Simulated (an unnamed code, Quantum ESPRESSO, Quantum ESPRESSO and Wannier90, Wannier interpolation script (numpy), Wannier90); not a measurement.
# 1 ML Co on Re(0001), fcc site, 1 substrate layers: intrinsic Hall effects

How large a transverse current does the Berry curvature of 1 ML Co on Re(0001), fcc site, 1 substrate layers drive, and how does it follow the filling?

Main program and level: Quantum ESPRESSO and Wannier90; PBEsol, plane waves, spinors with spin–orbit coupling; Wannier interpolation.

### Step 1. Starting point

The cell holds 2 atoms: 1 Re and 1 Co. Its edges and angles: a = 2.761 Å, b = 2.761 Å, c = 16.092 Å, α = 90.0°, β = 90.0°, γ = 120.0°. pseudomorphic film on the measured substrate lattice, hard-sphere layer spacings, unrelaxed, 14 A of vacuum. Vacuum lies along c.

 

### Step 2. The state with spin–orbit coupling

Anomalous and spin Hall currents need spin–orbit coupling here, so the states are spinors from the start. The run fixes the density and the energy scale for the windows of the Wannier step. With the coupling on, the direction of the moments lowers the symmetry and decides which components may be finite.

Starting order: parallel moments, majority spin along (0.00, 0.00, 1.00).

Input file scf.in:

```
&control
  calculation = 'scf', prefix = 'w', outdir = './tmp', pseudo_dir = './pseudo'
/
&system
  ibrav = 0, nat = 2, ntyp = 2
  ecutwfc = 82
  occupations = 'smearing', smearing = 'mv', degauss = 0.009996
  nbnd = 55
  noncolin = .true., lspinorb = .true.
  starting_magnetization(2) = 0.176, angle1(2) = 0.0000, angle2(2) = 0.0000
/
&electrons
  conv_thr = 1e-09, mixing_beta = 0.4, mixing_mode = 'plain', electron_maxstep = 100
/
CELL_PARAMETERS angstrom
 2.76080000 0.00000000 0.00000000
 -1.38040000 2.39092300 0.00000000
 0.00000000 0.00000000 16.09244600
ATOMIC_SPECIES
 Re 1.0 Re.upf
 Co 1.0 Co.upf
ATOMIC_POSITIONS crystal
 Re 0.00000000 0.00000000 0.43498700
 Co 0.66666700 0.33333300 0.56501300
K_POINTS automatic
 6 6 1 0 0 0
```

Started as:

```bash
$ OMP_NUM_THREADS=1 mpirun -n 2 pw.x -nk 2 -in scf.in > scf.out
```

The program printed:

```text
[excerpt: banner, timings and solver notes left out]
Program PWSCF v.7.5 starts
     bravais-lattice index     =            0
     lattice parameter (alat)  =       5.2172  a.u.
     unit-cell volume          =     716.8350 (a.u.)^3
     number of atoms/cell      =            2
     number of atomic types    =            2
     number of electrons       =        32.00
     number of Kohn-Sham states=           55
     kinetic-energy cutoff     =      82.0000  Ry
     charge density cutoff     =     328.0000  Ry
     scf convergence threshold =      1.0E-09
     mixing beta               =       0.4000
     number of iterations used =            8  plain     mixing
     Exchange-correlation= PBESOL
                           (   1   4  10   8   0   0   0)
     Noncollinear calculation with spin-orbit
     celldm(1)=   5.217156  celldm(2)=   0.000000  celldm(3)=   0.000000
     celldm(4)=   0.000000  celldm(5)=   0.000000  celldm(6)=   0.000000
     crystal axes: (cart. coord. in units of alat)
               a(1) = (   1.000000   0.000000   0.000000 )
               a(2) = (  -0.500000   0.866025   0.000000 )
               a(3) = (   0.000000   0.000000   5.828907 )
     reciprocal axes: (cart. coord. in units 2 pi/alat)
               b(1) = (  1.000000  0.577350 -0.000000 )
               b(2) = (  0.000000  1.154701  0.000000 )
               b(3) = (  0.000000 -0.000000  0.171559 )
     PseudoPot. # 1 for Re read from file:
     ./pseudo/Re.upf
     Pseudo is Norm-conserving + core correction, Zval = 15.0
     Generated using ONCVPSP code by D. R. Hamann
     PseudoPot. # 2 for Co read from file:
     ./pseudo/Co.upf
     Pseudo is Norm-conserving + core correction, Zval = 17.0
     Generated using ONCVPSP code by D. R. Hamann
     atomic species   valence    mass     pseudopotential
     Re               15.00     1.00000     Re( 1.00)
     Co               17.00     1.00000     Co( 1.00)
      6 Sym. Ops. (no inversion) found
   Cartesian axes
     site n.     atom                  positions (alat units)
         1        Re     tau(   1) = (   0.0000000   0.0000000   2.5354987  )
         2        Co     tau(   2) = (   0.5000005   0.2886749   3.2934081  )
     number of k points=    10  Marzari-Vanderbilt smearing, width (Ry)=  0.0100
                       cart. coord. in units 2pi/alat
        k(    1) = (   0.0000000   0.0000000   0.0000000), wk =   0.0277778
        k(    2) = (   0.0000000   0.1924501   0.0000000), wk =   0.1666667
[... cut ...]
    -0.7153  -0.3196  -0.0520   0.2160   0.3247   0.7326   0.9347   1.1317
     1.6509   1.9372   2.5856   2.6666   3.1442   3.4354   3.8573   3.9636
     6.6400   6.6909   8.5230   8.5688   8.8553   8.8638  10.8752  10.8882
    11.2708  11.2776  13.4968  13.7795  13.9655  13.9802  14.6747
          k =-0.1667 0.4811 0.0000 (  8951 PWs)   bands (ev):
   -93.7302 -92.2215 -78.2760 -78.2073 -58.1285 -57.6958 -56.5922 -55.6977
   -55.3395 -54.9721 -48.2331 -48.2158 -37.4466 -37.4358 -37.1204 -37.1106
    -2.7993  -2.6314  -2.3389  -2.1536  -1.6280  -0.9903  -0.6709  -0.4567
    -0.2939   0.0815   0.3277   0.5358   0.7516   1.0179   1.3075   1.7771
     2.0335   2.4407   2.4671   2.6650   4.7061   4.9608   6.8812   7.1294
     8.1058   8.3409   9.6367   9.6941  11.0748  11.2395  11.3884  11.3976
    11.7190  11.8203  12.4571  12.5892  13.4789  13.6284  13.8291
          k =-0.3333 0.5774 0.0000 (  8940 PWs)   bands (ev):
   -93.7292 -92.2203 -78.2668 -78.1981 -58.1333 -57.6963 -56.5986 -55.7016
   -55.3391 -54.9794 -48.2559 -48.2381 -37.4263 -37.3549 -37.3054 -37.2326
    -2.1542  -1.7800  -1.7012  -1.5330  -1.3547  -0.8181  -0.6400  -0.6037
    -0.3101  -0.1706   0.0037   0.2358   0.7289   0.7912   0.9798   1.1246
     2.1931   2.3255   2.5565   2.9820   6.8069   7.0103   7.4108   7.5501
     8.1102   8.3880   9.2057   9.2477  10.6759  10.7323  11.5454  11.7786
    12.6018  12.6067  13.7913  13.8014  13.9547  14.0156  14.9522
     the Fermi energy is     1.6295 ev
!    total energy              =    -479.29282707 Ry
     estimated scf accuracy    <          8.8E-10 Ry
     smearing contrib. (-TS)   =       0.00015444 Ry
     internal energy E=F+TS    =    -479.29298151 Ry
     The total energy is F=E-TS. E is the sum of the following terms:
     one-electron contribution =   -1776.03725146 Ry
     hartree contribution      =     886.95839138 Ry
     xc contribution           =     -89.69896492 Ry
     ewald contribution        =     499.48484350 Ry
     total magnetization       =    -0.00     0.00     1.30 Bohr mag/cell
     absolute magnetization    =     1.83 Bohr mag/cell
     convergence has been achieved in  21 iterations
     XML data file, charge density, pseudopotentials, collected wavefunctions
     Called by init_run:
     Called by electrons:
     Called by c_bands:
     Called by *egterg:
     Called by h_psi:
                                        0.00s GPU  (     524 calls)
     General routines
     Parallel routines
=------------------------------------------------------------------------------=
   JOB DONE.
=------------------------------------------------------------------------------=
=------------------------------------------------------------------------------=
   JOB DONE.
=------------------------------------------------------------------------------=
```

It took 2.6 min on 2 MPI ranks of Arm Neoverse V2, shared host.

Read from the output:

```
Fermi energy           : 1.629 eV
magnetization          : 0, 0, 1.3 μB
absolute magnetization : 1.83 μB
```

Spin moment in the sphere by atom:

| atom | x (μB) | y (μB) | z (μB) | size |
| --- | --- | --- | --- | --- |
| Re1 | 0.00 | 0.00 | -0.13 | 0.13 |
| Co2 | 0.00 | 0.00 | 1.52 | 1.52 |

The run ends ferromagnetic, in the typed pattern.

### Step 3. States along a path

A path that lies mostly off the mesh serves as the test of the interpolation.

Input file bands.in:

```
&control
  calculation = 'bands', prefix = 'w', outdir = './tmp', pseudo_dir = './pseudo', verbosity = 'low'
/
&system
  ibrav = 0, nat = 2, ntyp = 2
  ecutwfc = 82
  occupations = 'smearing', smearing = 'mv', degauss = 0.009996
  nbnd = 55
  noncolin = .true., lspinorb = .true.
  starting_magnetization(2) = 0.176, angle1(2) = 0.0000, angle2(2) = 0.0000
/
&electrons
  conv_thr = 1e-09, mixing_beta = 0.4, mixing_mode = 'plain', electron_maxstep = 100, diago_full_acc = .true.
/
CELL_PARAMETERS angstrom
 2.76080000 0.00000000 0.00000000
 -1.38040000 2.39092300 0.00000000
 0.00000000 0.00000000 16.09244600
ATOMIC_SPECIES
 Re 1.0 Re.upf
 Co 1.0 Co.upf
ATOMIC_POSITIONS crystal
 Re 0.00000000 0.00000000 0.43498700
 Co 0.66666700 0.33333300 0.56501300
K_POINTS crystal_b
4
 0.00000000 0.00000000 0.00000000 10
 0.49999999 0.00000001 0.00000000 10
 0.33333333 0.33333334 0.00000000 10
 0.00000000 0.00000000 0.00000000 10
```

Started as:

```bash
$ OMP_NUM_THREADS=1 mpirun -n 2 pw.x -nk 2 -in bands.in > bands.out
```

The program printed:

```text
[excerpt: banner, timings and solver notes left out]
[banner, memory and clock lines left out]
     bravais-lattice index     =            0
     lattice parameter (alat)  =       5.2172  a.u.
     unit-cell volume          =     716.8350 (a.u.)^3
     number of atoms/cell      =            2
     number of atomic types    =            2
     number of electrons       =        32.00
     number of Kohn-Sham states=           55
     kinetic-energy cutoff     =      82.0000  Ry
     charge density cutoff     =     328.0000  Ry
     Exchange-correlation= PBESOL
[...]
-93.7387 -92.2313 -78.3489 -78.2804 -58.0892 -57.6921 -56.5424 -55.6618
   -55.3434 -54.9185 -48.0443 -48.0308 -37.1649 -37.0953 -36.6694 -36.5918
    -6.1859  -6.1712  -3.5513  -3.4242  -0.6645  -0.6188  -0.5094  -0.2702
    -0.1140  -0.0507   0.2736   0.3760   0.5889   0.6443   0.8832   0.9019
     0.9280   1.2302   1.8162   1.8988   2.2740   2.3331   3.5275   3.5725
     3.9586   4.0405   6.2766   6.3307   6.7133   6.7204   8.3519   8.3558
     9.4800   9.4854  12.2123  12.2151  13.5735  13.6020  16.1635
     XML data file, pseudopotentials, collected wavefunctions
                                        0.00s GPU  (    1327 calls)
                                        0.00s GPU  (    1327 calls)
```

Run time: 3.7 min. Hardware: 2 MPI ranks.

### Step 4. States on the Wannier mesh

This interface needs every point of a uniform mesh, without symmetry, and many empty states for the outer window.

Input file nscf.in:

```
&control
  calculation = 'nscf', prefix = 'w', outdir = './tmp', pseudo_dir = './pseudo', verbosity = 'low'
/
&system
  ibrav = 0, nat = 2, ntyp = 2
  ecutwfc = 82
  occupations = 'smearing', smearing = 'mv', degauss = 0.009996
  nbnd = 176
  noncolin = .true., lspinorb = .true.
  starting_magnetization(2) = 0.176, angle1(2) = 0.0000, angle2(2) = 0.0000
  nosym = .true., noinv = .true.
/
&electrons
  conv_thr = 1e-09, mixing_beta = 0.4, mixing_mode = 'plain', electron_maxstep = 100, diago_full_acc = .true.
/
CELL_PARAMETERS angstrom
 2.76080000 0.00000000 0.00000000
 -1.38040000 2.39092300 0.00000000
 0.00000000 0.00000000 16.09244600
ATOMIC_SPECIES
 Re 1.0 Re.upf
 Co 1.0 Co.upf
ATOMIC_POSITIONS crystal
 Re 0.00000000 0.00000000 0.43498700
 Co 0.66666700 0.33333300 0.56501300
K_POINTS crystal
36
 0.0000000000 0.0000000000 0.0000000000 0.02777778
 0.0000000000 0.1666666667 0.0000000000 0.02777778
 0.0000000000 0.3333333333 0.0000000000 0.02777778
 ... (the rest of the uniform mesh)
```

Started as:

```bash
$ OMP_NUM_THREADS=1 mpirun -n 2 pw.x -nk 2 -in nscf.in > nscf.out
```

The program printed:

```text
[excerpt: banner, timings and solver notes left out]
[banner, memory and clock lines left out]
     bravais-lattice index     =            0
     lattice parameter (alat)  =       5.2172  a.u.
     unit-cell volume          =     716.8350 (a.u.)^3
     number of atoms/cell      =            2
     number of atomic types    =            2
     number of electrons       =        32.00
     number of Kohn-Sham states=          176
     kinetic-energy cutoff     =      82.0000  Ry
     charge density cutoff     =     328.0000  Ry
[...]
36.8297  36.8674  37.3328  37.3566  37.5711  37.5940  38.0718  38.1048
    38.4929  38.5102  39.0357  39.0977  39.1509  39.1781  39.3735  39.4329
    39.6906  39.7005  40.1396  40.1570  40.7928  40.8309  41.6003  41.6706
    42.0136  42.0812  42.3570  42.4767  42.7429  42.8088  43.2305  43.2539
    43.7500  43.7883  44.3844  44.4227  44.4653  44.5150  44.9840  44.9973
     the Fermi energy is     1.6294 ev
     (compare with:     1.6295 eV, computed in scf)
     XML data file, pseudopotentials, collected wavefunctions
                                        0.00s GPU  (     846 calls)
                                        0.00s GPU  (     846 calls)
```

The job ended after 20 min (2 MPI ranks; 40 min of CPU time).

### Step 5. The interface to Wannier90

Overlaps between neighbouring points give spreads and the position operator; the spin matrices serve the spin current.

Input file pw2wan.in:

```
&inputpp
  outdir = './tmp', prefix = 'w', seedname = 'w'
  write_mmn = .true., write_amn = .true., write_spn = .true., spn_formatted = .true.
/
```

Started as:

```bash
$ OMP_NUM_THREADS=1 mpirun -n 2 pw2wannier90.x -in pw2wan.in > pw2wannier90.out
```

The program printed:

```text
[excerpt: banner, timings and solver notes left out]
[banner, memory and clock lines left out]
     Reading nscf_save data
     ./tmp/w.save/
     IMPORTANT: XC functional enforced from input :
     Exchange-correlation= PBESOL
                           (   1   4  10   8   0   0   0)
     Any further DFT definition will be discarded
     Please, verify this is what you really want
     Reading collected, re-writing distributed wavefunctions
      Spin CASE ( non-collinear )
  Wannier mode is: standalone
  -----------------
  *** Reading nnkp
  -----------------
[...]
0.000000    0.000000    2.535516  1  1  1    1.000000
[... cut ...]
  *** Compute  A projections
  Number of local k points =       36
  AMN calculated
  ---------------
  *** Compute  M
  ---------------
  Number of local k points =       36
  MMN calculated
  ------------------
  *** Compute  Spin
  ------------------
  Number of local k points =       36
  SPIN calculated
  *** Orbital terms are not computed
  *** SHC terms are not computed
  ----------------
  *** Write bands
  ----------------
  *** Plot info is not printed
  *** Parity info is not printed
  ------------
  *** Stop pp
  ------------
     Internal routines:
     Internal routines:
```

Wall time 2.1 min (2 MPI ranks); 4.3 min of CPU time.

### Step 6. Wannier90

The subspace is chosen for smoothness across the zone with the frozen states kept; with no localisation steps the functions are the projections of the trial orbitals on that subspace.

Input file w.win:

```
num_wann = 36
num_bands = 160
exclude_bands = 1-16
dis_win_max = 41.0
dis_froz_max = 4.63
dis_num_iter = 40
dis_conv_tol = 1e-7
dis_mix_ratio = 0.8
num_iter = 0
conv_tol = 1e-6
conv_window = 4
num_print_cycles = 50
guiding_centres = true
spinors = true
spn_formatted = true
write_u_matrices = true
begin projections
f=0.000000,0.000000,0.434987:s;p;d
f=0.666667,0.333333,0.565013:s;p;d
end projections
begin unit_cell_cart
ang
 2.76080000 0.00000000 0.00000000
 -1.38040000 2.39092300 0.00000000
 0.00000000 0.00000000 16.09244600
end unit_cell_cart
begin atoms_frac
Re 0.00000000 0.00000000 0.43498700
Co 0.66666700 0.33333300 0.56501300
end atoms_frac
mp_grid = 6 6 1
begin kpoints
 0.0000000000 0.0000000000 0.0000000000
 0.0000000000 0.1666666667 0.0000000000
 0.0000000000 0.3333333333 0.0000000000
 ... (the rest of the uniform mesh)
end kpoints
```

Started as:

```bash
$ OMP_NUM_THREADS=1 mpirun -n 2 wannier90.x w > wannier90.out
```

The program printed:

```text
[excerpt: banners, tables of k-points and intermediate centres left out]
                                    SYSTEM
                                    ------
                              Lattice Vectors (Ang)
                    a_1     2.760800   0.000000   0.000000
                    a_2    -1.380400   2.390923   0.000000
                    a_3     0.000000   0.000000  16.092446
                   Unit Cell Volume:     106.22399  (Ang^3)
                        Reciprocal-Space Vectors (Ang^-1)
                    b_1     2.275857   1.313966  -0.000000
                    b_2     0.000000   2.627933   0.000000
                    b_3     0.000000  -0.000000   0.390443
 *----------------------------------------------------------------------------*
 |   Site       Fractional Coordinate          Cartesian Coordinate (Ang)     |
 +----------------------------------------------------------------------------+
 | re   1   0.00000   0.00000   0.43499   |    0.00000   0.00000   7.00000    |
 | co   1   0.66667   0.33333   0.56501   |    1.38040   0.79697   9.09244    |
 *----------------------------------------------------------------------------*
                                ------------
                                K-POINT GRID
[... cut ...]
  WF centre and spread   18  ( -0.000000,  0.000371,  7.004122 )     0.97202512
  WF centre and spread   19  (  1.380403,  0.796973,  9.071364 )     1.84559774
  WF centre and spread   20  (  1.380403,  0.796973,  9.069113 )     1.87246278
  WF centre and spread   21  (  1.380407,  0.796970,  9.412622 )     1.96473488
  WF centre and spread   22  (  1.380408,  0.796970,  9.407873 )     2.01113349
  WF centre and spread   23  (  1.380401,  0.816300,  9.235470 )     1.77807191
  WF centre and spread   24  (  1.380402,  0.818262,  9.246262 )     1.81226272
  WF centre and spread   25  (  1.380405,  0.776753,  9.235470 )     1.77809183
  WF centre and spread   26  (  1.380406,  0.774673,  9.246262 )     1.81228937
  WF centre and spread   27  (  1.380402,  0.796973,  9.105911 )     0.54581377
  WF centre and spread   28  (  1.380402,  0.796973,  9.107817 )     0.59593790
  WF centre and spread   29  (  1.380398,  0.792617,  9.091194 )     0.55675005
  WF centre and spread   30  (  1.380398,  0.794025,  9.096697 )     0.58699093
  WF centre and spread   31  (  1.380403,  0.801362,  9.091195 )     0.55674811
  WF centre and spread   32  (  1.380403,  0.799945,  9.096698 )     0.58698908
  WF centre and spread   33  (  1.380400,  0.795714,  9.090632 )     0.51498540
  WF centre and spread   34  (  1.380399,  0.795677,  9.091287 )     0.54395140
  WF centre and spread   35  (  1.380398,  0.798236,  9.090632 )     0.51498562
  WF centre and spread   36  (  1.380398,  0.798273,  9.091287 )     0.54395164
  Sum of centres and spreads ( 24.847233, 14.344419,289.827385 )    50.11609504
         Spreads (Ang^2)       Omega I      =    28.729234477
        ================       Omega D      =     0.046473386
                               Omega OD     =    21.340387785
    Final Spread (Ang^2)       Omega Total  =    50.116095648
 Writing checkpoint file w.chk... done
 *---------------------------------------------------------------------------*
 |                               PLOTTING                                    |
 *---------------------------------------------------------------------------*
 *===========================================================================*
 *===========================================================================*
 All done: wannier90 exiting
```

Wannier90's subspace iteration was stopped at its cap, which is common practice; the check of the interpolation is the first test of the model.

This step gave:

- gauge-invariant spread: 28.73 Å²
- diagonal spread: 0.04647 Å²
- off-diagonal spread: 21.34 Å²
- total spread: 50.12 Å²

(Continued in part 2 of 3.)

[Logs and program files are shortened in this print: banners, set-up blocks, solver, clock and traceback lines can be left out without a mark of their own.]

[Logs are printed without paths, hosts, clocks, repeated set-up lines and the standing remarks that a program may print on its own settings, such as how far it seeks lower states.]

[Hosts, paths, dates, database ids (printed as entryN), source tags and the programs' standing remarks are cut or masked in the printed files.]

[Where a cell is said to come from a database of computed structures, the database is the Materials Project.]

[Lattice constants of own cells that a recipe calls measured were typed without a cited source.]
